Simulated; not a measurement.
Below: the magnon branches of free-standing triangular Co monolayer, spacing 2.375 A.

Level of theory: PBE; plane-wave spin-polarised DFT, collinear, PAW, exchange couplings from one run's states; PAW set soft_1. Run with cutoff 420 eV, 22×22×1 k-mesh, Fermi-Dirac occupations, smearing width 0.05 eV, search for lower states off, 38×38×1 mesh for the sums, bands up to c13, PAW set soft 1, starting moments 1.9 μB. The run is spin-polarised, with a total moment of 1.89 μB a cell. The program's warnings: stability check not made. Functional: PBE. The state is ferromagnetic and need not be the lowest. Couplings at constrained moments. The program's own search for lower states was off in the run that this rests on.

Adiabatic magnons with no anisotropy gap and no damping. Magnon branches along the path, in meV:

```
          point  branch 1
              Γ       0.0
0.45 of the way     286.9
              M     649.8
0.55 of the way     655.2
              K     825.7
0.45 of the way     509.9
              Γ       0.0
```

The magnon branches as a text plot (rows in meV):

```
  808.5 |                               **
  774.1 |                              *  ***
  739.7 |                             *      **
  705.3 |                           **         **
  670.9 |                          *
  636.5 |                **********
  602.1 |                                        **
  567.7 |              **
  533.3 |
  498.9 |                                          **
  464.5 |            **
  430.1 |
  395.6 |                                            **
  361.2 |          **
  326.8 |
  292.4 |        **                                    **
  258.0 |
  223.6 |       *
  189.2 |
  154.8 |                                                ***
  120.4 |     **
   86.0 |
   51.6 |   **                                              **
   17.2 |***                                                  ***
         Γ                   M           K                      Γ
```

Question: Describe the result.

Without anisotropy a common turn of all spins costs nothing, so the lowest branch starts at zero at Γ. It rises as q², as in a ferromagnet. On this path the spectrum ends at 826 meV (at K). No branch goes negative on this path.

Measured cost: 2.3 min on 4 threads of Arm Neoverse V2, shared host (SCF, exchange couplings and bands, from a saved state, PBE, spin-polarised, Co, 1 atom, k-mesh 22×22×1, cutoff 420 eV). The earlier runs whose files it reads are not counted.

[Logs and program files are shortened in this print: banners, set-up blocks, solver, clock and traceback lines can be left out without a mark of their own.]

[Logs are printed without paths, hosts, clocks, repeated set-up lines and the standing remarks that a program may print on its own settings, such as how far it seeks lower states.]

[Hosts, paths, dates, database ids (printed as entryN), source tags and the programs' standing remarks are cut or masked in the printed files.]

[Where a cell is said to come from a database of computed structures, the database is the Materials Project.]
